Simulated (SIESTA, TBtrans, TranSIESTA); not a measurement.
# Green-function transport: CN in line between two Sb chains (relaxed at zero bias, lead layers held), part 5 of 5

Wanted: T(E) and the current-voltage curve of CN in line between two Sb chains (relaxed at zero bias, lead layers held). The current runs along the third cell vector; the first and last atoms are layers of the leads.

SIESTA 5.4.2, TranSIESTA 5.4.2 and TBtrans 5.4.2; PBE, numerical atomic orbitals (DZP), PseudoDojo norm-conserving files converted to PSML; Green functions with half-infinite leads (the session's first sound run).

So far, transmission at the Fermi level: step 5 (transmission at zero bias) 1.60; step 11 (bias 0.4 V) 1.63; step 12 (bias 0.7 V) 1.62; step 15 (case bias reversed, bias -0.1 V) 1.59; step 16 (case bias reversed, bias -0.2 V) 1.57.

**17. Self-consistent junction under bias, case bias reversed, bias -0.4 V**

This step: PBE, numerical atomic orbitals (DZP), PseudoDojo norm-conserving files converted to PSML; open system by non-equilibrium Green functions (TranSIESTA 5.4.2).

The bias moves on to -0.4 V from the last converged density.

DEV.fdf

```
SystemLabel DEV
NumberOfAtoms 12
NumberOfSpecies 3
%block ChemicalSpeciesLabel
  1 51 Sb
  2 6 C
  3 7 N
%endblock ChemicalSpeciesLabel
LatticeConstant 1.0 Ang
%block LatticeVectors
  9.000000 0.000000 0.000000
  0.000000 9.000000 0.000000
  0.000000 0.000000 29.845900
%endblock LatticeVectors
AtomicCoordinatesFormat Ang
%block AtomicCoordinatesAndAtomicSpecies
  4.500000 4.500000 1.375000 1
  4.500000 4.500000 4.125000 1
  4.500000 4.500000 6.875000 1
  4.500000 4.500000 9.496675 1
  4.500000 4.500000 12.264253 1
  4.500000 4.500000 14.324701 2
  4.500000 4.500000 15.529050 3
  4.500000 4.500000 17.646170 1
  4.500000 4.500000 20.341484 1
  4.500000 4.500000 22.970900 1
  4.500000 4.500000 25.720900 1
  4.500000 4.500000 28.470900 1
%endblock AtomicCoordinatesAndAtomicSpecies
XC.Functional GGA
XC.Authors PBE
PAO.BasisSize DZP
PAO.EnergyShift 0.01 Ry
PAO.SplitNorm 0.15
Mesh.Cutoff 300 Ry
ElectronicTemperature 300 K
Spin non-polarized
MaxSCFIterations 120
SCF.MustConverge true
SCF.DM.Tolerance 0.002
SCF.H.Tolerance 0.03 eV
TS.SCF.DM.Tolerance 0.0001
TS.SCF.H.Tolerance 3.675e-04 Ry
SCF.Mixer.Method Pulay
SCF.Mixer.Weight 0.1
SCF.Mixer.History 4
WriteMullikenPop 1
%block kgrid.MonkhorstPack
  1 0 0 0.0
  0 1 0 0.0
  0 0 6 0.0
%endblock kgrid.MonkhorstPack
%block TS.Elecs
  Left
  Right
%endblock TS.Elecs
%block TS.Elec.Left
  HS ELEC.TSHS
  DM-init bulk
  chemical-potential Left
  semi-inf-direction -A3
  electrode-position 1
  bulk true
  Eta 0.0001 eV
  Out-of-core true
  tbt.Out-of-core false
%endblock TS.Elec.Left
%block TS.Elec.Right
  HS ELEC.TSHS
  DM-init bulk
  chemical-potential Right
  semi-inf-direction +A3
  electrode-position end -1
  bulk true
  Eta 0.0001 eV
  Out-of-core true
  tbt.Out-of-core false
%endblock TS.Elec.Right
%block TS.ChemPots
  Left
  Right
%endblock TS.ChemPots
%block TS.ChemPot.Left
  mu V/2
  contour.eq
    begin
      C-Left
      T-Left
    end
%endblock TS.ChemPot.Left
%block TS.Contour.C-Left
  part circle
  from -50.0 eV + V/2 to -10 kT + V/2
  points 25
  method g-legendre
%endblock TS.Contour.C-Left
%block TS.Contour.T-Left
  part tail
  from prev to inf
  points 10
  method g-fermi
%endblock TS.Contour.T-Left
%block TS.ChemPot.Right
  mu -V/2
  contour.eq
    begin
      C-Right
      T-Right
    end
%endblock TS.ChemPot.Right
%block TS.Contour.C-Right
  part circle
  from -50.0 eV - V/2 to -10 kT - V/2
  points 25
  method g-legendre
%endblock TS.Contour.C-Right
%block TS.Contour.T-Right
  part tail
  from prev to inf
  points 10
  method g-fermi
%endblock TS.Contour.T-Right
TS.Elecs.Neglect.Principal true
TS.Contours.Eq.Pole 2.5 eV
%block TS.Contours.nEq
  neq
%endblock TS.Contours.nEq
%block TS.Contour.nEq.neq
  part line
  from -|V|/2 - 5 kT to |V|/2 + 5 kT
  delta 0.02 eV
  method mid-rule
%endblock TS.Contour.nEq.neq
SaveElectrostaticPotential true
DM.UseSaveDM true
SolutionMethod transiesta
TS.Voltage -0.4 eV
TS.SCF.dQ.Converge false
TS.Contours.nEq.Eta 0.005 eV
```

Started as:

```
$ OMP_NUM_THREADS=1 mpirun -n 4 siesta DEV.fdf > reverse.scf-0.4.out
```

Log:

```text
[...]
initatomlists: Number of atoms, orbitals, and projectors:     12   206   196
siesta: k-grid: Number of k-points = 4
ts: Voltage                                         =   -0.4000 Volts
Attempting to read DM, EDM from TSDE file... Succeeded...
InitMesh: MESH = 96 x 96 x 320 = 2949120
[...]
iscf     Eharris(eV)        E_KS(eV)     FreeEng(eV)     dDmax    Ef(eV) dHmax(eV)
[...]
ts-scf:    8   -30687.964758   -30687.965380   -30687.965380  0.000163 -4.379738  0.004357
ts-q:    67.932    43.996     1.076    43.996     1.053  0.569E-01
[...]
ts-q:    67.932    43.996     1.076    43.996     1.053  0.570E-01
ts-scf:   11   -30687.961421   -30687.961692   -30687.961692  0.000036 -4.379738  0.001213
[...]
SCF Convergence by DM+H criterion
max |DM_out - DM_in|         :     0.0000360348
max |H_out - H_in|      (eV) :     0.0012125735
     Q(TS) - Q(dev)          :     0.0569800222
SCF cycle converged after 11 iterations
Total charge                  [Q]  :    159.05698
Excess charge                [dQ]  :  5.69800E-02
siesta:         Total =  -25168.566184
siesta:         Fermi =      -4.379738
dhscf: Vacuum level (max, mean) =    0.235208    0.025142 eV
Job completed
```

The job ended after 13 s (4 MPI ranks of Arm Neoverse V1, shared host; peak memory 1.1 GiB).

Electrostatic, mean over the points within 1.5 Å of the atoms' projections. Potential energy less that at 0 V, bias -0.4 V against z:

```tsv
z (Å)	potential energy less that at 0 V, bias -0.4 V (eV)
0	-0.200
1	-0.193
2	-0.186
3	-0.180
4	-0.176
5	-0.174
6	-0.178
7	-0.198
8	-0.209
9	-0.116
10	-0.0798
11	-0.0624
12	-0.0810
13	-0.108
14	-0.0824
15	-0.0220
16	0.00537
17	0.0915
18	0.0937
19	0.0884
20	0.0443
21	0.113
22	0.193
23	0.190
24	0.173
25	0.171
26	0.175
27	0.181
28	0.188
29	0.195
```

The open region is not held to a fixed charge; it ends 0.057 electron over neutrality, which can shift levels. Over a third of the bias falls in the electrode layers or within 2 Å of them; a longer scattering region was not tried.

**18. Transmission and current under bias, case bias reversed, bias -0.4 V**

This step: PBE, numerical atomic orbitals (DZP), PseudoDojo norm-conserving files converted to PSML; open system by non-equilibrium Green functions (TBtrans 5.4.2).

TBT.fdf

```
TS.Voltage -0.4 eV
%block TBT.k
  1 0 0 0.0
  0 1 0 0.0
  0 0 1 0.0
%endblock TBT.k
%block TBT.Contour.line
  from -2.0125 eV to 2.0125 eV
  delta 0.025 eV
  method mid-rule
%endblock TBT.Contour.line
TBT.T.Bulk true
TBT.DOS.Gf true
TBT.T.Eig 3
TBT.Elecs.Eta 0.0001 eV
TBT.DOS.A true
TBT.Current.Orb true
%include DEV.fdf
```

Started as:

```
$ OMP_NUM_THREADS=1 mpirun -n 4 tbtrans TBT.fdf > reverse.tbt-0.4.out
```

Log:

```text
[set-up: chosen lines alone; mixer, timer, moment and ruler lines and repeats of a warning are left out throughout]
                           *  WELCOME TO TBtrans  *
reinit: Reading from file TBT.fdf
reinit: System Label: DEV
tbt: Number of transport k-points = 1
tbt: Electronic temperature (reference)             =  300.0000 K
tbt: Voltage                                        =   -0.4000 Volts
tbt:           >> Electrodes <<
tbt: >> Left
tbt:   Chemical shift                               =   -0.200000 eV
tbt:   Electronic temperature                       =  300.000000 K
[...]
tbt:   Chemical shift                               =    0.200000 eV
tbt:   Electronic temperature                       =  300.000000 K
tbt:   Electrode self-energy imaginary Eta          =  0.1000E-03 eV
ts:              >> TBtrans contour <<
 Left principal cell is perfect!
 Right principal cell is perfect!
Region (6): [A]-device
  [ 4 -- 9 ]
  [ 1 -- 3 ]
  [ 4 -- 5 ]
  [ 10 -- 12 ]
  [ 8 -- 9 ]
Region (3): [TRI] device region
tbt: [memory] sum of electrode and sparse: 877.656 kB
tbt: Estimated file size of DEV.TBT.nc: 4.684 MB
[...]
Currents (ensure entire Fermi function window):
Left -> Right, V [V] / I [A]: -.400000     V / -.235394E-04 A
Left -> Right, V [V] / P [W]: -.400000     V / -.459863E-05 W
```

Elapsed: 1.8 s, on 4 MPI ranks; peak memory 0.21 GiB.

One spin; bias -0.4 V. Table of transmission by energy, zero at the mean Fermi level:

```tsv
energy (eV)	transmission
-2.000	0.113
-1.800	0.114
-1.600	0.114
-1.400	0.656
-1.200	0.539
-1.000	0.722
-0.800	1.04
-0.600	1.37
-0.400	1.56
-0.250	1.59
-0.200	1.59
0.000	1.53
0.200	1.41
0.400	1.26
0.600	1.11
0.800	0.991
1.000	0.915
1.200	0.886
1.400	0.901
1.600	0.940
1.800	0.0593
2.000	0.0586
```

The current is -47.1 μA for both spins, so I/V is 1.52 G0. TBtrans prints one spin, half of that. By hand: Landauer's sum over the window from -0.2 to 0.2 eV: T at five even points is 1.59, 1.57, 1.53, 1.48, 1.41, Simpson's rule gives a mean of 1.52, and I ≈ 77.48 µS × 1.52 × -0.4 V = -47.1 μA, with sharp Fermi edges.

**19. Comparing the runs**

The series side by side:

```tsv
bias (V)	current (A, both spins)
-0.4	-4.71e-5
-0.2	-2.43e-5
-0.1	-1.23e-5
0.1	1.25e-5
0.2	2.50e-5
0.4	4.98e-5
0.7	8.40e-5
```

The runs together. The transmission by energy, zero at the mean Fermi level:

```tsv
energy (eV)	-0.4	-0.2	-0.1	0.2	0.4	0.7
-2.0000	0.113	0.113	0.113	0.113	0.112	0.111
-1.7500	0.114	0.114	0.114	0.113	0.113	0.112
-1.5500	0.113	0.113	0.881	0.113	0.112	0.111
-1.5000	0.113	0.930	0.543	0.654	0.111	0.110
-1.4000	0.656	0.487	0.462	0.501	1.06	0.109
-1.2500	0.519	0.498	0.494	0.511	0.560	0.844
-1.0000	0.722	0.713	0.711	0.711	0.719	0.747
-0.7500	1.12	1.12	1.11	1.09	1.07	1.03
-0.5000	1.48	1.51	1.51	1.48	1.45	1.36
-0.2500	1.59	1.64	1.66	1.68	1.66	1.59
-0.2000	1.59	1.64	1.66	1.68	1.67	1.61
0.0000	1.53	1.57	1.59	1.62	1.63	1.62
0.2500	1.38	1.39	1.39	1.41	1.42	1.44
0.5000	1.18	1.17	1.17	1.16	1.16	1.18
0.7500	1.02	0.994	0.985	0.969	0.965	0.972
1.0000	0.915	0.888	0.878	0.859	0.856	0.868
1.2500	0.886	0.855	0.845	0.832	0.839	0.879
1.5000	0.922	0.891	0.884	0.896	0.941	1.12
1.7500	0.788	0.943	0.971	1.11	1.38	0.0595
1.8500	0.0580	0.794	0.954	1.25	0.0595	0.0596
2.0000	0.0586	0.0590	0.0593	0.0595	0.0597	0.0603
```

**20. The I-V curve, case bias reversed**

This step: PBE, numerical atomic orbitals (DZP), PseudoDojo norm-conserving files converted to PSML; open system by non-equilibrium Green functions (SIESTA post-processed).

Current through one cell, both spins against bias:

```tsv
bias (V)	self-consistent (μA)	from the zero-bias transmission (μA)
0.000	0	0
-0.100	-12.3	-12.4
-0.200	-24.3	-24.7
-0.400	-47.1	-49.1
```

**21. Summary of results**

* conductance, first run: 1.60 G₀
* largest force component left on a free atom in the relaxation shown, at its settings: 0.0372 eV/Å
* current at 0.7 V, first run: 84.0 μA
* current at -0.4 V, bias reversed: -47.1 μA

The junction conducts 1.60 G0 at zero bias and carries 84.0 μA at 0.7 V. At ±0.4 V the two polarities differ by a factor of 1.06. The junction passes 53 % of what the lead's channels allow. At 0.7 V the self-consistent current is 1.00 times what the zero-bias transmission gives. The leads are evenly spaced chains of single atoms, an idealisation: real ones can dimerise or buckle, and some carry moments. Of the session's 31 records, 13 are not shown: repeated electrode runs and relaxations, cycles of the same form as earlier ones, some side tests of settings, or summaries that rest on unsound runs.

[Logs are printed without paths, hosts, clocks, repeated set-up lines and the standing remarks that a program may print on its own settings, such as how far it seeks lower states.]

[Hosts, paths, dates, database ids (printed as entryN), source tags and the programs' standing remarks are cut or masked in the printed files.]

[The hand estimate by Mott's formula is printed only where it lies within 25 % of the full integral.]
